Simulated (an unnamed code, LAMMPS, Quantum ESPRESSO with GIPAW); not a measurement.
# B16K2O25: from melt to NMR spectrum, part 3 of 3

LAMMPS, the unnamed code and Quantum ESPRESSO with GIPAW; PBE.

So far. Step 3 (Electric field gradients): The largest coupling is 8.1 MHz, on O22 (bridging B-O-B).

### 5. Magnetic response

Level of this step: DFT, PBE, plane-wave PAW (pslibrary 1.0.0 recipes), scalar-relativistic, GIPAW shieldings (Quantum ESPRESSO with GIPAW).

Linear response to a magnetic field of long wavelength gives the induced current, and from it the shielding tensor of every atom at once.

Contents of nmr.in:

```
&inputgipaw
  job = 'nmr'
  prefix = 'x'
  tmp_dir = './tmp/'
  restart_mode = 'from_scratch'
  verbosity = 'low'
  q_gipaw = 0.01
  spline_ps = .true.
  conv_threshold = 1.0d-12
  use_nmr_macroscopic_shape = .false.
  pawproj(1) = .true.
  pawproj(2) = .true.
  pawproj(3) = .true.
/
```

Started as:

```sh
$ mpirun -np 4 gipaw.x -in nmr.in > nmr.out
```

What it wrote:

```text
[banner, memory and clock lines left out]
[a note of our patched build left out]

     Parallelizing q-star over 1 images

     IMPORTANT: XC functional enforced from input :
     Exchange-correlation= PBE
                           (   1   4   3   4   0   0   0)
     Any further DFT definition will be discarded
     Please, verify this is what you really want

     Check: negative core charge=   -0.000004

     negative rho (up, down):  7.146E-04 0.000E+00
[...]
projs nearly linearly dependent: l=0  n1,n2= 1, 2  s=  0.99585241
[...]
alpha_pv=     56.6779 eV

     spline_ps is .false., expect some extrapolation errors

     q-space interpolation up to    60.00 Rydberg

     GIPAW job: nmr
     NMR macroscopic correction: no
[...]
Computing the magnetic susceptibility     isolve=0    ethr=  0.1000E-11
     Starting from scratch
     k-point #    1 of     1      pool #  1

     End of magnetic susceptibility calculation

     f-sum rule (1st term):
          -204.2551          0.0678          0.0136
             0.0658       -204.3271          0.0477
             0.0114          0.0524       -204.4243

     f-sum rule (2nd term):
            -4.2493          0.0231          0.0009
             0.0223         -4.2369          0.0077
             0.0001          0.0067         -4.1989

     f-sum rule (should be  -208.5883):
          -208.5045          0.0910          0.0145
             0.0881       -208.5639          0.0555
             0.0115          0.0591       -208.6232

[... susceptibilities left out ...]
     Contributions to the NMR chemical shifts: -------------------------------

     Macroscopic shape contribution in ppm:                    0.00
             0.0000          0.0000          0.0000
             0.0000          0.0000          0.0000
             0.0000          0.0000          0.0000

     Core contribution in ppm:

     Atom  1  B   pos: (  0.556033  0.187774  0.514164)  core sigma:         165.26
     Atom  2  B   pos: (  0.258187  0.689294  0.800758)  core sigma:         165.26
     Atom  3  B   pos: (  0.640364  0.108346  0.940240)  core sigma:         165.26
     Atom  4  B   pos: (  0.669348  0.192334  0.230841)  core sigma:         165.26
     Atom  5  B   pos: (  0.623526  0.699538  0.394640)  core sigma:         165.26
[...]
Atom 16  B   pos: (  0.710426  0.678088  0.810958)  core sigma:         165.26
     Atom 17  K   pos: (  0.137626  0.892604  0.435461)  core sigma:        1193.41
     Atom 18  K   pos: (  0.091282  1.055456  0.032753)  core sigma:        1193.41
     Atom 19  O   pos: (  0.155584  0.384089  0.498675)  core sigma:         271.07
     Atom 20  O   pos: (  0.862591  0.525028  0.223087)  core sigma:         271.07
     Atom 21  O   pos: ( -0.004615  0.617753  0.522613)  core sigma:         271.07
     Atom 22  O   pos: (  0.629674  0.832538  0.499709)  core sigma:         271.07
     Atom 23  O   pos: (  0.556472 -0.011835  0.857512)  core sigma:         271.07
[...]
Atom 43  O   pos: (  0.594966  0.468309  0.109111)  core sigma:         271.07

     Bare contribution in ppm:

     Atom  1  B   pos: (  0.556033  0.187774  0.514164)  bare sigma:         -52.90
[...]
Atom  2  B   pos: (  0.258187  0.689294  0.800758)  bare sigma:         -49.80
[...]
Atom  3  B   pos: (  0.640364  0.108346  0.940240)  bare sigma:         -50.97
[...]
Atom  4  B   pos: (  0.669348  0.192334  0.230841)  bare sigma:         -51.90
[...]
Atom  5  B   pos: (  0.623526  0.699538  0.394640)  bare sigma:         -54.54
[...]
Atom 16  B   pos: (  0.710426  0.678088  0.810958)  bare sigma:         -53.06
[...]
Atom 17  K   pos: (  0.137626  0.892604  0.435461)  bare sigma:         124.40
[...]
Atom 19  O   pos: (  0.155584  0.384089  0.498675)  Total sigma:         153.04
[...]
O      19    anisotropy:    122.07    eta:    0.9978
[...]
Atom 20  O   pos: (  0.862591  0.525028  0.223087)  Total sigma:         155.50
[...]
O      20    anisotropy:    100.64    eta:    0.9996
[...]
Atom 21  O   pos: ( -0.004615  0.617753  0.522613)  Total sigma:         142.66
[...]
O      21    anisotropy:    115.53    eta:    0.8819
[...]
Atom 22  O   pos: (  0.629674  0.832538  0.499709)  Total sigma:         161.54
[...]
O      22    anisotropy:   -154.96    eta:    0.8775
[...]
Atom 23  O   pos: (  0.556472 -0.011835  0.857512)  Total sigma:         156.54
[...]
O      23    anisotropy:     94.32    eta:    0.9598
[...]
Atom 24  O   pos: (  0.539951  0.030385  0.568466)  Total sigma:         151.67
[...]
O      24    anisotropy:   -138.42    eta:    0.8245
[...]
Atom 25  O   pos: (  0.138023  0.098070  0.523901)  Total sigma:         157.10
[...]
O      25    anisotropy:   -107.36    eta:    0.1453
[...]
Atom 26  O   pos: (  0.590703  0.546924  0.457102)  Total sigma:         143.27
[...]
O      26    anisotropy:    177.52    eta:    0.6583
[...]
Atom 27  O   pos: (  0.624633  0.104726  0.094356)  Total sigma:         171.06
[...]
O      27    anisotropy:   -152.10    eta:    0.5820
[...]
Atom 28  O   pos: (  0.786853  0.162187  0.898970)  Total sigma:         161.46
[...]
O      28    anisotropy:   -106.30    eta:    0.4879
[...]
Atom 29  O   pos: (  0.159788  0.214293  0.264895)  Total sigma:         144.48
[...]
O      29    anisotropy:   -122.09    eta:    0.8763
[...]
Atom 30  O   pos: (  0.162130  0.285480 -0.013395)  Total sigma:         152.56
[...]
O      30    anisotropy:   -117.76    eta:    0.7379
[...]
Atom 31  O   pos: (  0.203118  0.560662  0.720878)  Total sigma:         166.74
[...]
O      31    anisotropy:   -110.11    eta:    0.8357
[...]
Atom 32  O   pos: (  0.255242  0.843355  0.727756)  Total sigma:         158.65
[...]
O      32    anisotropy:    131.33    eta:    0.8069
[...]
Atom 33  O   pos: (  0.623543  0.551996  0.749406)  Total sigma:         158.09
[...]
O      33    anisotropy:    142.18    eta:    0.6807
[...]
Atom 34  O   pos: ( -0.043779  0.405622  0.719874)  Total sigma:         156.65
[...]
O      34    anisotropy:   -122.79    eta:    0.7316
[...]
Atom 35  O   pos: (  0.715942  0.718783  0.967586)  Total sigma:         146.28
[...]
O      35    anisotropy:   -127.94    eta:    0.9347
[...]
Atom 36  O   pos: (  0.654525  0.722027  0.237598)  Total sigma:         121.32
[...]
O      36    anisotropy:    139.14    eta:    0.9838
[...]
Atom 37  O   pos: (  0.552971  0.199262  0.349340)  Total sigma:         149.61
[...]
O      37    anisotropy:   -116.75    eta:    0.5626
[...]
Atom 38  O   pos: ( -0.161125  0.986282  0.782823)  Total sigma:         140.61
[...]
O      38    anisotropy:   -119.76    eta:    0.6924
[...]
Atom 39  O   pos: (  0.327398  0.681589  0.950909)  Total sigma:         150.02
[...]
O      39    anisotropy:    -80.35    eta:    0.7397
[...]
Atom 40  O   pos: (  0.321484  0.432662  0.172355)  Total sigma:         136.18
[...]
O      40    anisotropy:   -131.89    eta:    0.8300
[...]
Atom 41  O   pos: (  0.822660  0.241862  0.259952)  Total sigma:         162.96
[...]
O      41    anisotropy:   -117.31    eta:    0.1471
[...]
Atom 42  O   pos: (  0.558673  0.312532  0.621014)  Total sigma:         154.65
[...]
O      42    anisotropy:    168.41    eta:    0.8785
[...]
Atom 43  O   pos: (  0.594966  0.468309  0.109111)  Total sigma:         159.53
[...]
O      43    anisotropy:   -132.48    eta:    0.8845
[...]
```

This build of gipaw.x prints that it isn't audited and that its numbers are no references by themselves.

The f-sum rule, a check on cutoff and mesh, is missed by at most 0.084 electrons on its diagonal, or 0.002 an atom. Its off-diagonal terms don't vanish on a single k-point.

### 6. NMR parameters atom by atom

To read the numbers as a spectroscopist would, each atom is sorted by its first and second neighbours.

Reference lines, from the same functional and files: 11B: δ = (94.1 − σ) / 0.982, zero at BF3·OEt2, fitted to 4 measured sites in BN, Ca(BH4)2, CaB2Si2O8 and Na2Al2B2O7, with a scatter of 0.19 ppm (standard error over the points kept). Those crystals were relaxed in atoms and cell by the unnamed code on the PAW set used for this model (soft_1). The σ that goes into the line is σ_iso plus the shape term of a spherical sample, 6.9 ppm here. NaBH4 (an ordered model of a disordered phase, 8 ppm off the line) was left out of the boron fit.

The shieldings hold no macroscopic shape term. Neighbours count within bond cut-offs, each next neighbour once, also across a shared edge; Qn counts bridges to any network cation, and angles are those at anions between two network cations; modifiers count anions within a fixed reach (Li 2.6, Na and Ca 3.0, Sr 3.2, Ba 3.4, K 3.45 Å to O), and bonds to H stay out of an anion's mean; (×n) marks like atoms. Qn is a tetrahedron with n bridging anions; a number in brackets is a coordination number. C_Q is for 11B, 17O and 39K.

```csv
atom,surroundings,further,mean bond (Å),bridge angle (°),σ_iso (ppm),span (ppm),δ_iso (ppm),C_Q (MHz),η_Q
B1,B[3],next 3 B,1.374,137,74.6,20.4,12.8,2.55,0.12
B2,B[3],next 3 B,1.375,141,79.2,29.8,8.2,2.13,0.39
B3,B[3],next 3 B,1.374,143,77.8,19.0,9.6,2.21,0.22
B4,B[3],next 3 B,1.378,133,76.2,14.7,11.2,2.42,0.08
B5,B[3],next 3 B,1.381,124,71.5,38.9,16.0,2.54,0.48
B6,B[3],next 3 B,1.377,131,71.0,25.1,16.4,2.74,0.33
B7,B[3],next 3 B,1.377,140,77.0,40.6,10.3,2.24,0.50
B8,B[3],next 3 B,1.377,137,74.5,10.8,12.9,2.48,0.07
B9,B[4],next 4 B,1.479,127,88.0,6.9,-0.8,0.23,0.36
B10,B[3],next 3 B,1.377,136,75.9,35.6,11.5,2.38,0.35
B11,B[3],next 3 B,1.372,141,75.7,10.1,11.7,2.38,0.19
B12,B[4],next 4 B,1.480,138,90.1,4.5,-2.9,0.20,0.93
B13,B[3],next 3 B,1.375,133,73.5,12.7,14.0,2.56,0.12
B14,B[3],next 3 B,1.374,126,73.8,12.6,13.7,2.55,0.05
B15,B[3],next 3 B,1.378,130,72.5,19.4,14.9,2.42,0.38
B16,B[3],next 3 B,1.376,134,74.1,32.5,13.3,2.30,0.46
K17,K[5],-,2.766,-,1221.5,46.6,-,-5.12,0.77
K18,K[6],-,2.854,-,1220.6,56.5,-,3.82,0.99
O19,bridging B-O-B,-,1.395,143,153.0,-,-,-6.87,0.76
O20,bridging B-O-B,near 1 K,1.425,131,155.5,-,-,-6.10,0.70
O21,bridging B-O-B,near 1 K,1.429,129,142.7,-,-,-5.91,0.25
O22,bridging B-O-B,-,1.393,114,161.5,-,-,8.10,0.56
O23,bridging B-O-B,near 1 K,1.380,140,156.5,-,-,-6.43,0.34
O24,bridging B-O-B,near 1 K,1.381,144,151.7,-,-,-6.54,0.70
O25,bridging B-O-B,near 1 K,1.386,135,157.1,-,-,-6.27,0.74
O26,bridging B-O-B,-,1.381,136,143.3,-,-,-6.41,0.77
O27,bridging B-O-B,near 1 K,1.391,133,171.1,-,-,-6.07,0.44
O28,bridging B-O-B,-,1.365,155,161.5,-,-,-7.22,0.45
O29,bridging B-O-B,near 1 K,1.389,130,144.5,-,-,-5.98,0.48
O30,bridging B-O-B,near 1 K,1.395,133,152.6,-,-,-6.76,0.91
O31,bridging B-O-B,-,1.402,148,166.7,-,-,-7.24,0.71
O32,bridging B-O-B,near 1 K,1.396,137,158.6,-,-,-6.37,0.66
O33,bridging B-O-B,-,1.371,141,158.1,-,-,-6.68,0.68
O34,bridging B-O-B,-,1.421,131,156.6,-,-,-6.30,0.63
O35,bridging B-O-B,near 1 K,1.412,134,146.3,-,-,-5.71,0.34
O36,bridging B-O-B,-,1.417,121,121.3,-,-,-5.51,0.60
O37,bridging B-O-B,-,1.375,134,149.6,-,-,-6.70,0.68
O38,bridging B-O-B,near 1 K,1.396,128,140.6,-,-,-5.66,0.49
O39,bridging B-O-B,-,1.378,137,150.0,-,-,-6.59,0.40
O40,bridging B-O-B,-,1.374,135,136.2,-,-,-6.34,0.85
O41,bridging B-O-B,-,1.377,131,163.0,-,-,-6.53,0.67
O42,bridging B-O-B,-,1.377,133,154.7,-,-,-6.24,0.71
O43,bridging B-O-B,-,1.410,123,159.5,-,-,-6.26,0.79
```

Gathered by surroundings (P_Q = |C_Q| (1 + η²/3)^½):

```csv
nucleus,surroundings,atoms,scale,mean (ppm),range (ppm),mean P_Q (MHz)
11B,B[3],14,δ_iso,12.6,8.2 to 16.4,2.46
11B,B[4],2,δ_iso,-1.9,-2.9 to -0.8,0.23
17O,bridging B-O-B,25,σ_iso,152.5,121.3 to 171.1,6.85
39K,K[6],1,σ_iso,1220.6,-,4.40
39K,K[5],1,σ_iso,1221.5,-,5.60
```

Simulated spectrum: 11B fast MAS, 23.5 T (321.1 MHz), central transition to second order, lines broadened by 1.8 ppm; rigid lattice, with dipolar and J couplings and satellite transitions left out.

| δ (ppm) | intensity |
| --- | --- |
| 24.1 | 0.00 |
| 23.1 | 0.00 |
| 22.1 | 0.00 |
| 21.1 | 0.00 |
| 20.1 | 0.01 |
| 19.1 | 0.01 |
| 18.1 | 0.02 |
| 17.1 | 0.04 |
| 16.1 | 0.16 |
| 15.1 | 0.35 |
| 14.1 | 0.56 |
| 13.1 | 0.78 |
| 12.1 | 0.96 |
| 11.2 | 1.00 |
| 11.1 | 1.00 |
| 10.1 | 0.91 |
| 9.1 | 0.73 |
| 8.1 | 0.51 |
| 7.0 | 0.32 |
| 6.0 | 0.15 |
| 5.0 | 0.05 |
| 4.0 | 0.02 |
| 3.0 | 0.01 |
| 2.0 | 0.01 |
| 1.0 | 0.02 |
| 0.0 | 0.12 |
| -0.9 | 0.24 |
| -1.0 | 0.24 |
| -2.0 | 0.18 |
| -2.9 | 0.24 |
| -3.0 | 0.24 |
| -4.0 | 0.10 |
| -5.0 | 0.02 |
| -6.0 | 0.01 |
| -7.0 | 0.00 |
| -8.0 | 0.00 |
| -9.0 | 0.00 |
| -10.0 | 0.00 |
| -10.9 | 0.00 |

Well-separated maxima, weaker and overlapping ones left out (ppm: height): 11.2: 1.00, -0.9: 0.24, -2.9: 0.24.

### 7. What came out

- non-bridging anions per network cation: 0.00
- share of four-coordinate boron: 2 of 16
- 11B, B with 3 neighbours: 14 atoms, mean δ_iso 12.6 ppm, mean P_Q 2.46 MHz
- 11B, B with 4 neighbours: 2 atoms, mean δ_iso -1.9 ppm, mean P_Q 0.23 MHz
- 17O, bridging B-O-B: 25 atoms, mean σ_iso 152.5 ppm, mean P_Q 6.85 MHz
- 39K, K with 6 neighbours: 1 atom, mean σ_iso 1220.6 ppm, mean P_Q 4.40 MHz
- 39K, K with 5 neighbours: 1 atom, mean σ_iso 1221.5 ppm, mean P_Q 5.60 MHz

What this shows: The 43 atoms fall into 5 classes of surroundings; 11B covers δ_iso -2.9 to 16.4 ppm over B[3] and B[4]. Higher coordination shields B: the mean shift drops by 14 ppm for each further neighbour. Planar BO3 has the far larger coupling (P_Q 2.5 against 0.2 MHz), which broadens its line and pulls it towards the narrow BO4 line, the more so the weaker the magnet. Over the 14 sites of class B[3], δ_iso falls with the mean bridging angle, by 0.33 ppm for each degree (correlation -0.79). The cell grew by 2.6 % in volume. Not shown: 1 further run without a result: gipaw.x (mixing far too strong) reached its time limit. The shares of structural units belong to this one small cell, cooled at 100 K/ps, and are not those of a real glass; strain and the lack of motion tend to raise C_Q of tetrahedral and modifier sites. In tests on four oxide crystals this set-up gave field gradients 4 to 9 % above those of a second PAW code at oxygen, and 6 % below at Al in corundum. The response used a single k-point, (¼, ¼, ¼). In tests on three oxide cells of about 25 atoms that left errors of 1 to 3.5 ppm on Si and Al, under 1 ppm on B, Li and H and 5 to 12 ppm on O (r.m.s., against a shifted 2×2×2 mesh); other nuclei were not tested. Spans missed by up to 10 ppm on Si and Al and by tens of ppm on O, so none are given for anions.

[Banner, clock, file and message-heading lines were taken out of the pw.x and gipaw.x logs.]

[Logs are printed without paths, hosts, clocks, repeated set-up lines and the standing remarks that a program may print on its own settings, such as how far it seeks lower states.]

[Hosts, paths, dates, database ids (printed as entryN), source tags and the programs' standing remarks are cut or masked in the printed files.]

[Where a shifted k mesh is named, it is that of the shielding runs; field gradients and relaxations by the unnamed code can have run on the unshifted mesh.]

[This study's Quantum ESPRESSO runs used a patched development version (8.0dev).]
